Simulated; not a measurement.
# What other settings do to the phonons of MgO(001) slab, 2 layers

Which inputs matter for the phonons of MgO(001) slab, 2 layers, and which break the run?

Main program and level: unnamed code; DFT PBEsol, scalar-relativistic, plane waves, PAW; PAW set soft_1.

## (1) Set-up

The cell holds 4 atoms: 2 Mg and 2 O. Its edges and angles: a = 2.877 Å, b = 2.877 Å, c = 28.010 Å, α = 90.0°, β = 90.0°, γ = 90.0°. Vacuum lies along c.

## (2) Modes at Γ

The cell comes from relaxations at this level that are not shown. The zone centre comes first: it holds the modes that light can see, as far as symmetry allows. The response to a homogeneous field gives the Born charges and the dielectric tensor.

Input file input.yaml:

```yaml
crystal:
  lattice:
    - [2.0344611919, 2.0344611919, 0.0]
    - [-2.0344611919, 2.0344611919, 0.0]
    - [0.0, 0.0, 28.01000518]
  atoms:
    - { symbol: Mg, position: [0.0, 0.0, 0.2320661251] }
    - { symbol: Mg, position: [0.5, 0.5, 0.3072054638] }
    - { symbol: O, position: [0.5, 0.5, 0.2302099025] }
    - { symbol: O, position: [0.0, 0.0, 0.3090616865] }
  periodic: [true, true, false]
kpoints:
  mp_grid: { grid: [8, 8, 1] }
hamiltonian:
  xc: pbesol
  pseudopotentials: { kind: paw, paw: { folder: soft_1 }, xc_functional: pbe }
scf:
  occupations: { method: fixed }
output:
  eigenvalues: true
phonons:
  method: dfpt
  dielectric: true
```

Launch:

```
> dft run input.yaml --threads 8 --pin off --max-ram 16384MiB --backend cpu --events-out ev --progress --plain --runs-dir out
```

Numbers of over 12 decimals in the logs are rounded to 6 here.

What it wrote:

```text
Warning: phonons.dielectric: true without phonons.rigid_motions: the static dielectric tensor ε⁰ will be withheld (ε∞, Z* and the rows of modes are given); for a crystal or a slab, whose only rigid motions are the translations, set phonons.rigid_motions: translations
Warning: crystal.symmetry: narrowed to the stabiliser of the run's FFT grids — unitary ops 16 → 8. A phonons.method: dfpt run fills in the rows of the dynamical matrix that it does not solve by its symmetry operations, which is exact only for operations that map its FFT grids onto themselves: filled in by any other, the frequencies could depend on the order in which like atoms are typed, or, by more than the grids' own error, on where the crystal sits among the grids' points. Excluded: 8 operations. The run can therefore solve more perturbations, solve them on more k-points, or both, and cost more. [rest of the remark cut]
Engine: dft, aarch64-unknown-linux-gnu
Pseudopotentials: kind: paw
Pseudopotential: Mg, paw, valence charge 10, recommended cutoff 420 eV (normal), soft_1/Mg.paw
Pseudopotential: O, paw, valence charge 6, recommended cutoff 420 eV (normal), soft_1/O.paw
Functional definition: PBEsol
  exchange = pbesol_x
  correlation = pbesol_c
Crystal: 4 atoms, lattice volume = 231.869 Å³
Basis set: ecut = 420 eV, 4521 PW (Γ), exchange–correlation on 40×40×384 points (8 copies of the dense FFT grid, shifted against one another)
Bands: 20, of which v1, the nominal top of the filled ones, is band 16 counted from 1 (15 counted from 0)
Symmetry: 16 space group operations
k-points: 21 of 64 (irreducible under 2 space group operations, time reversal used)
Non-local potential: Mg, projectors of the file, l = 0: 3, l = 1: 2, l = 2: 1
Non-local potential: O, projectors of the file, l = 0: 2, l = 1: 2, l = 2: 1
PAW form: soft (Blöchl's): semilocal exchange-correlation on the pseudo side does not see the compensation charge
PAW frozen core: Mg, regenerated for the run's functional, and the local potential with it (the file was generated under x = pbe(κ = 0.804, μ = 0.219515), c = pbe(β = 0.066725))
PAW frozen core: O, regenerated for the run's functional, and the local potential with it (the file was generated under x = pbe(κ = 0.804, μ = 0.219515), c = pbe(β = 0.066725))
PAW one-centre angular grid: Mg, 110 points (default); XC on 64 Gauss nodes
PAW one-centre angular grid: O, 110 points (default); XC on 64 Gauss nodes
Initial density: superposition of atomic densities (neutral atoms: chi_scale 0, normalization atom)
Initial wavefunctions: pseudopotential atomic-orbital guess
Functional: x = pbesol(κ = 0.804, μ = 0.123457), c = pbesol(β = 0.046)
SCF iter   1: F=—  HF=-4955.006457 eV  |F-HF|=—  |Δ(HF+E_count)|=         —  Δρ=6.91e-2  dr2=1.35e1  ethr=3.10e-3  ⟨swp⟩=8.1  Hψ=2447  notcnv=0  defer=31
preconditioner: auto → none  [insulator: Δε(μ)=7.272 eV  Ē_g=16.340 eV  n_scr=16 (ndim 8)  ℏωp=9.8 eV  f_vac=0.758  ε∞_Penn≈1.4]
SCF iter   2: F=—  HF=-4951.695175 eV  |F-HF|=—  |Δ(HF+E_count)|=    3.31e0  Δρ=5.20e-2  dr2=3.52e0  ethr=3.10e-3  ⟨swp⟩=5.8  Hψ=1418  notcnv=0  defer=39
SCF iter   3: F=—  HF=-4950.811072 eV  |F-HF|=—  |Δ(HF+E_count)|=   8.84e-1  Δρ=9.94e-3  dr2=2.20e-1  ethr=3.10e-3  ⟨swp⟩=2.9  Hψ=887  notcnv=0  defer=40
SCF iter   4: F=—  HF=-4950.772225 eV  |F-HF|=—  |Δ(HF+E_count)|=   3.88e-2  Δρ=2.83e-3  dr2=3.92e-2  ethr=6.88e-4  ⟨swp⟩=4.1  Hψ=880  notcnv=0  defer=42
SCF iter   5: F=—  HF=-4950.762350 eV  |F-HF|=—  |Δ(HF+E_count)|=   9.87e-3  Δρ=1.59e-3  dr2=7.86e-3  ethr=1.23e-4  ⟨swp⟩=2.8  Hψ=722  notcnv=0  defer=42
SCF iter   6: F=—  HF=-4950.760545 eV  |F-HF|=—  |Δ(HF+E_count)|=   1.80e-3  Δρ=3.72e-4  dr2=6.99e-4  ethr=2.46e-5  ⟨swp⟩=2.7  Hψ=660  notcnv=0  defer=42
SCF iter   7: F=—  HF=-4950.760381 eV  |F-HF|=—  |Δ(HF+E_count)|=   1.64e-4  Δρ=3.69e-5  dr2=4.56e-6  ethr=2.19e-6  ⟨swp⟩=2.7  Hψ=714  notcnv=0  defer=42
SCF iter   8: F=—  HF=-4950.760381 eV  |F-HF|=—  |Δ(HF+E_count)|=   7.07e-8  Δρ=1.19e-5  dr2=5.05e-7  ethr=1.42e-8  ⟨swp⟩=3.2  Hψ=849  notcnv=0  defer=42
SCF iter   9: F=—  HF=-4950.760388 eV  |F-HF|=—  |Δ(HF+E_count)|=   7.35e-6  Δρ=2.53e-6  dr2=8.17e-9  ethr=1.58e-9  ⟨swp⟩=3.2  Hψ=704  notcnv=0  defer=42
SCF iter  10: F=—  HF=-4950.760388 eV  |F-HF|=—  |Δ(HF+E_count)|=   2.11e-9  Δρ=5.95e-7  dr2=5.34e-10  ethr=2.55e-11  ⟨swp⟩=2.9  Hψ=831  notcnv=0  defer=42
SCF iter  11: F=-4950.760388 eV  HF=-4950.760388 eV  |F-HF|=6.00e-11  |Δ(HF+E_count)|=  1.06e-10  Δρ=5.51e-8  dr2=5.04e-12  ethr=1.00e-12  ⟨swp⟩=20.1  Hψ=4180  notcnv=0
SCF 1 converged in 11 iterations: F = -4950.760388 eV  dr2 = 5.04e-12
  greatest PAW one-centre occupation: 1.000 electrons in one spin orbital (limit 2), on the Mg atom at site 1 (counted from 0), in its partial waves of l = 0
DFPT response loops at Γ: preconditioner auto → none (the input reference at scf.mixing.eps_inf says where Resta's filter doesn't serve); β = 0.50; Broyden in place of MSR1
── the response to a field inside a basis, on 8×8×1 k-points: an SCF that follows is theirs, and a resumed run solves both again ──
Bands: 17, of which v1, the nominal top of the filled ones, is band 16 counted from 1 (15 counted from 0)
k-points: 10 of 64 (irreducible under 8 space group operations)
Initial density: handed on by an earlier stage of this run
Initial wavefunctions: pseudopotential atomic-orbital guess (no wavefunctions were taken with the density)
Eigensolver: Dense (10 Hₖ)
SCF iter   1: F=—  HF=-4950.757125 eV  |F-HF|=—  |Δ(HF+E_count)|=         —  Δρ=1.27e-4  dr2=8.82e-6  ethr=1.00e-1
preconditioner: auto → none  [insulator: Δε(μ)=3.962 eV  Ē_g=11.537 eV  n_scr=16 (ndim 8)  ℏωp=9.8 eV  f_vac=0.791  ε∞_Penn≈1.7]
SCF iter   2: F=—  HF=-4950.757126 eV  |F-HF|=—  |Δ(HF+E_count)|=   7.37e-7  Δρ=4.89e-5  dr2=2.82e-6  ethr=2.75e-8
SCF iter   3: F=—  HF=-4950.757126 eV  |F-HF|=—  |Δ(HF+E_count)|=   4.16e-7  Δρ=3.12e-5  dr2=7.40e-7  ethr=8.80e-9
SCF iter   4: F=-4950.757126 eV  HF=-4950.757126 eV  |F-HF|=4.41e-9  |Δ(HF+E_count)|=   3.58e-8  Δρ=2.35e-6  dr2=5.71e-9  ethr=2.31e-9
SCF 1 converged in 4 iterations: F = -4950.757126 eV  dr2 = 5.71e-9
DFPT response loops at Γ: mixed as the last ones told, above
SCF converged after 11 iterations
Free energy (F): -4950.760388 eV
Harris-Foulkes:  -4950.760388 eV  (|F-HF|=6.00e-11)
Internal energy: -4950.760388 eV  (E = F + TS)
E sigma→0 (E₀):  -4950.760388 eV
Fermi energy:    -5.278123 eV
--- Per-component energies (eV) ---
  E_band       = -1004.012511
  E_kinetic    = 483.719067
  E_local      = -67243.676470  (includes V_loc(G=0)·N_el)
  E_nonlocal   = 495.455121
  E_hartree    = 32841.800924
  E_xc         = -197.688676
  E_vxc        = -254.530492  (∫ρ·V_xc dr)
  E_paw        = -892.361612  (= ΣΔE_a)
  E_vpaw       = -168.582881  (= ΣTr[D̂ρ^β])
  E_aug_tail   = 0.001404  (compensation charges beyond the density's cutoff)
  E_ewald      = 29561.801554
  E_core_change = 0.188300  (= ΣΔE_core)
  E_smearing   = -0.000000  (= −TS)
  E_closure    = 0.000000  (closes the sum)
  Σ components = -4950.760388   (vs F -4950.760388, Δ=0.00e0)
--- Band table (eV; the first three rows and the last of 21) ---
  k-point 0: bands = [... 12 lower, -5.8577, -5.8577, -5.2781, -5.2781, -1.6661 (-1.6662°), -0.7954 (-0.7960°), 0.2427, 0.4488]
  k-point 1: bands = [... 12 lower, -5.9055, -5.8316, -5.8194, -5.2947, -1.2177 (-1.2177°), -0.5896 (-0.5900°), 0.5562, 0.7154]
  k-point 2: bands = [... 12 lower, -6.8471, -5.7584, -5.7433, -5.3447, -0.2281 (-0.2282°), -0.0089 (-0.0090°), 1.4460, 1.5090]
  k-point 20: bands = [... 12 lower, -7.3508, -7.3508, -5.8680, -5.8680, 4.0654, 4.0654, 4.7362, 4.7362]
  ° read free of the cell's end (the report's vacuum.weakly_bound_levels)
--- Phonons (Γ-DFPT): 8 representative perturbations + reference, on 21 of 64 k-points (Σ response iterations 34) ---
  ASR residual: 4.382e-4 → 0.000e0 eV/Å²; symmetrization residual: 5.019e-6 eV/Å²
  The last average, over the group as it would stand without the narrowing to the FFT grids, took up to 1.398e-5 eV/Å² of the zone centre's force constants
  ASR residual per site (eV/Å²): 3.48e-4 4.38e-4 1.92e-4 1.27e-4
  Γ frequencies (cm⁻¹): 0.00 0.00 0.00 215.34 215.34 288.26 471.40 488.54 488.54 504.66 504.66 550.52
  ε∞ (high-frequency dielectric tensor):
        1.411830     0.000000     0.000000
        0.000000     1.411830     0.000000
        0.000000     0.000000     1.140611
  α∞ (the layer's polarisability for a field applied outside it; Å, Gaussian; ε∞ is over the cell's 28.010 Å):
        0.917954     0.000000     0.000000
        0.000000     0.917954     0.000000
        0.000000     0.000000     0.313418
  ε⁰ (static dielectric tensor): not given — the deck does not say what the cell's rigid motions are, and on a molecule in a box or a wire the rigid rotations would enter the sum over the modes at Γ. For a crystal or a slab, whose only rigid motions are the translations, set phonons.rigid_motions: translations.
  Born effective charges Z* (e; rows j = field, columns β = displacement):
    site 0:
         1.99535   -0.00000   -0.00000
         0.00000    1.99535    0.00000
         0.00000   -0.00000    0.51148
    site 1:
         1.99535   -0.00000    0.00000
        -0.00000    1.99535   -0.00000
        -0.00000   -0.00000    0.51148
    site 2:
        -1.99535    0.00000    0.00000
        -0.00000   -1.99535    0.00000
        -0.00000    0.00000   -0.51148
    site 3:
        -1.99535   -0.00000   -0.00000
        -0.00000   -1.99535   -0.00000
         0.00000    0.00000   -0.51148
  Z* charge neutrality: 3.426e-3 e pre-enforcement
  solved inside a basis spanned on kpoints, on 8×8×1 k-points, its susceptibility summed on 12×12×1: ε∞ is read to err by 2.1e-3, Z* by 1.6e-2 e (field_mesh: kpoints solves on kpoints); Z* is corrected for what the basis lacks
  optical modes at Γ without the LO–TO term, one row a degenerate level:
      ω (cm⁻¹)  modes    IR ((D/Å)²/amu)
        215.34      2             0.0000
        288.26      1             0.0000
        471.40      1             0.0000
        488.54      2            38.0821
        504.66      2             0.0000
        550.52      1             1.2511
```

Run time: 22 s. Hardware: 8 threads of Arm Neoverse V2, shared host; peak memory 0.88 GiB.

Numbers from this step:

- gap on the k-mesh: 3.612 eV
- sum-rule residual before enforcement: 4.38e-4 eV/Å²
- miss of the charge sum rule: 0.003426 e
- estimated error of the dielectric tensor: 0.002067
- estimated error of the Born charges: 0.01564 e
- point group: 4/mmm
- area per atom: 2.07 Å²
- highest optical mode at the zone centre (no LO-TO term): 550.5 cm⁻¹
- lowest optical zone-centre mode: 215.3 cm⁻¹
- largest Born charge (third of the trace): 1.501 e

Without the LO-TO term. Patterns of degenerate modes are one choice out of their space. The modes at Γ (shares of kinetic energy by element, %):

```csv
mode,frequency (cm⁻¹),symmetry,Mg %,O %
1,0.0,acoustic,60,40
2,0.0,acoustic,60,40
3,0.0,acoustic,60,40
4,215.3,Eg,66,34
5,215.3,Eg,66,34
6,288.3,A1g,72,28
7,471.4,A1g,28,72
8,488.5,Eu,40,60
9,488.5,Eu,40,60
10,504.7,Eg,34,66
11,504.7,Eg,34,66
12,550.5,A2u,40,60
```

Displacements in mode 4 (215.3 cm⁻¹), the largest set to 1:
```
Mg1  1.00  0.00  0.00
Mg2 -1.00  0.00  0.00
O3   0.88  0.00  0.00
O4  -0.88  0.00  0.00
```

Displacements in mode 12 (550.5 cm⁻¹), the largest set to 1:
```
Mg1  0.00  0.00 -0.66
Mg2  0.00  0.00 -0.66
O3   0.00  0.00  1.00
O4   0.00  0.00  1.00
```

Before it was imposed, the acoustic sum rule was missed by 4.4e-4 eV/Å² and the charge sum rule by 0.0034 e. Small misses are needed for a sound result but don't prove that mesh and cutoff are converged. The lowest optical mode is real, 215 cm⁻¹.

## (3) Phonons on a q mesh

Stability and thermal properties need the whole zone. Linear response on a 4×4×1 q mesh gives force constants as far as a supercell of that size would, and the tensors from the zone-centre run are typed in so that the long-range dipole term is interpolated apart.

input.yaml, the sections that differ from step 2:

```yaml
phonons:
  method: dfpt
  qmesh: [4, 4, 1]
  temperatures: { t_max: 1000, t_step: 50 }
  qpath:
    path: [[0.0, 0.0, 0.0], [0.0, 0.5, 0.0], [0.5, 0.5, 0.0], [0.0, 0.0, 0.0]]
    npoints: 10
  isolated: true
  non_analytic_term:
    high_frequency_dielectric_tensor: [[1.4118, 0.0, 0.0], [0.0, 1.4118, 0.0], [0.0, 0.0, 1.1406]]
    born_effective_charges:
      - { species: Mg, tensor: [[1.9954, 0.0, 0.0], [0.0, 1.9954, 0.0], [0.0, 0.0, 0.5115]] }
      - { species: Mg, tensor: [[1.9954, 0.0, 0.0], [0.0, 1.9954, 0.0], [0.0, 0.0, 0.5115]] }
      - { species: O, tensor: [[-1.9954, 0.0, 0.0], [0.0, -1.9954, 0.0], [0.0, 0.0, -0.5115]] }
      - { species: O, tensor: [[-1.9954, 0.0, 0.0], [0.0, -1.9954, 0.0], [0.0, 0.0, -0.5115]] }
    source: "zone-centre run at this cell"
# crystal, kpoints, hamiltonian, scf, output: as in step 2
```

What it wrote:

```text
Warning: phonons: the dynamical matrix that this run interpolates holds no multipole term above the dipole-dipole one, and a site of this crystal is no centre of inversion, so its interpolated transverse optical and acoustic branches and sound speeds can stay off near Gamma, and the density of states and the thermodynamics with them. What a run solves at a wave vector of phonons.qpoints, Gamma apart, where the deck admits one, is free of this, and under fd what a larger phonons.supercell samples
[...]
Crystal: 4 atoms, lattice volume = 231.869 Å³
Basis set: ecut = 420 eV, 4521 PW (Γ), exchange–correlation on 40×40×384 points (8 copies of the dense FFT grid, shifted against one another)
Bands: 20, of which v1, the nominal top of the filled ones, is band 16 counted from 1 (15 counted from 0)
Symmetry: 16 space group operations
k-points: 15 of 64 (irreducible under 8 space group operations)
[...]
SCF iter   1: F=—  HF=-4955.006042 eV  |F-HF|=—  |Δ(HF+E_count)|=         —  Δρ=6.90e-2  dr2=1.35e1  ethr=3.10e-3  ⟨swp⟩=8.3  Hψ=1758  notcnv=0  defer=21
[...]
SCF iter  12: F=-4950.760388 eV  HF=-4950.760388 eV  |F-HF|=2.18e-11  |Δ(HF+E_count)|=  6.09e-11  Δρ=2.07e-8  dr2=1.15e-12  ethr=1.00e-12  ⟨swp⟩=17.5  Hψ=2610  notcnv=0
SCF 1 converged in 12 iterations: F = -4950.760388 eV  dr2 = 1.15e-12
[...]
NSCF: frozen V_eff on 15 k-points
[...]
DFPT response loops at q = (0, 0, 0) (fractional): preconditioner auto → none (the input reference at scf.mixing.eps_inf says where Resta's filter doesn't serve); β = 0.50; Broyden in place of MSR1
[...]
SCF converged after 12 iterations
Free energy (F): -4950.760388 eV
[...]
Internal energy: -4950.760388 eV  (E = F + TS)
E sigma→0 (E₀):  -4950.760388 eV
Fermi energy:    -5.278123 eV
[...]
--- Band table (eV; the first three rows and the last of 15) ---
  k-point 0: bands = [... 12 lower, -5.8577, -5.8577, -5.2781, -5.2781, -1.6662 (-1.6662°), -0.7954 (-0.7960°), 0.2427, 0.4488]
  k-point 1: bands = [... 12 lower, -5.9055, -5.8316, -5.8194, -5.2947, -1.2177 (-1.2177°), -0.5896 (-0.5900°), 0.5562, 0.7154]
  k-point 2: bands = [... 12 lower, -6.8471, -5.7584, -5.7433, -5.3447, -0.2281 (-0.2282°), -0.0089 (-0.0090°), 1.4460, 1.5090]
  k-point 14: bands = [... 12 lower, -7.3508, -7.3508, -5.8680, -5.8680, 4.0654, 4.0654, 4.7362, 4.7362]
  ° read free of the cell's end (the report's vacuum.weakly_bound_levels)
--- Phonons (Γ-DFPT): 8 representative perturbations + reference (Σ response iterations 29) ---
  ASR residual: 3.559e-4 → 0.000e0 eV/Å²; symmetrization residual: 3.531e-6 eV/Å²
[...]
ASR residual per site (eV/Å²): 2.67e-4 3.56e-4 2.14e-4 1.48e-4
[...]
--- Phonons (arbitrary-q DFPT): 6 irreducible q on the 4×4×1 mesh ---
  q = [0.0000, 0.0000, 0.0000] (star 1, of the zone-centre solve; hermiticity 6.53e-7, symmetrization 6.96e-13, taken by the last average 1.34e-6): -0.00 -0.00 0.00 215.34 215.34 288.26 471.40 488.54 488.54 504.66 504.66 550.52
  q = [0.0000, 0.2500, 0.0000] (star 4, 8 solved perturbations in 416 linear systems a pass and spin channel, the states on 64 of 64 k-point pairs; hermiticity 3.82e-7, symmetrization 6.67e-11, taken by the last average 1.08e-6): 115.37 173.48 253.91 258.89 328.66 337.81 411.43 412.30 456.13 464.60 595.94 677.57
[...]
q = [0.2500, 0.2500, 0.0000] (star 4, 12 solved perturbations on 36 of 64 k-point pairs; hermiticity 4.04e-7, symmetrization 8.57e-11, taken by the last average 9.16e-7): 150.32 258.16 260.91 295.32 348.93 368.40 387.40 411.81 524.12 538.07 547.20 611.52
[...]
sum rule: each row above includes the acoustic sum rule's correction from the zone centre's row sums; it moved no ω² by more than (2.00 cm⁻¹)²
  mesh force constants: q→R imaginary residual 1.75e-18; ASR residual 3.559e-4 → 0.000e0 eV/Å²; symmetrization residual 5.329e-15 eV/Å²
  interpolated dispersion: 31 rows × 12 modes
  density of states and harmonic sums: on the 24×24×1 q-mesh, interpolated from the force constants of a 4×4×1 supercell (with the dipole–dipole term of supplied tensors)
  largest difference from the sums on the solved wave vectors: F 4.12e-2 eV, S 5.70e-5 and C_V 1.56e-5 eV/K
  zero-point energy: 0.288006 eV/cell   skipped modes (ω ≤ 0): 3   left out of the sums: 4.34e-4 of the cell's modes: C_V's classical limit lies that fraction below 3 k_B per atom; for a crystal, a wire or a layer, F and S can be off by more, and a phonons.interpolated_qmesh denser along its periods is the remedy for the sampling
```

Wall time 2 min (8 threads); peak memory 1.2 GiB.

Numbers from this step:

| Item | Value |
| --- | --- |
| sum-rule residual before enforcement | 3.56e-4 eV/Å² |
| lowest frequency on the path | 0 cm⁻¹ |
| highest frequency on the path or at a solved wavevector | 680.8 cm⁻¹ |
| mean frequency | 386.6 cm⁻¹ |
| lowest mode on the q mesh (acoustic modes at Γ apart) | 115.4 cm⁻¹ |
| zero-point energy per atom | 72 meV |
| heat capacity at 300 K | 18.59 J/(mol atoms K) |
| vibrational entropy at 300 K | 15.27 J/(mol atoms K) |

Frequencies (cm⁻¹) solved at each irreducible wavevector; negative means imaginary. Frequencies by wavevector, by row:

```csv
q in reciprocal lattice units,star,mode 1,mode 2,mode 3,mode 4,mode 10,mode 11,mode 12
0 0 0,1,0,0,0,215.3,504.7,504.7,550.5
0 0.25 0,4,115.4,173.5,253.9,258.9,464.6,595.9,677.6
0 -0.5 0,2,254,254,298.7,298.7,513.7,599.2,599.2
0.25 0.25 0,4,150.3,258.2,260.9,295.3,538.1,547.2,611.5
0.25 -0.5 0,4,238.5,238.5,277.4,277.4,506.2,580.5,580.5
-0.5 -0.5 0,1,227.8,227.8,271.7,271.7,558,586.2,586.2
```

Symmetry leaves 6 wavevectors to solve. The lowest mode among them, the acoustic zeros apart, lies at q = (0, 0.25, 0) and is real, 115 cm⁻¹.

(Continued in part 2 of 2.)

[Logs are printed without paths, hosts, clocks, repeated set-up lines and the standing remarks that a program may print on its own settings, such as how far it seeks lower states.]

[Hosts, paths, dates, database ids (printed as entryN), source tags and the programs' standing remarks are cut or masked in the printed files.]
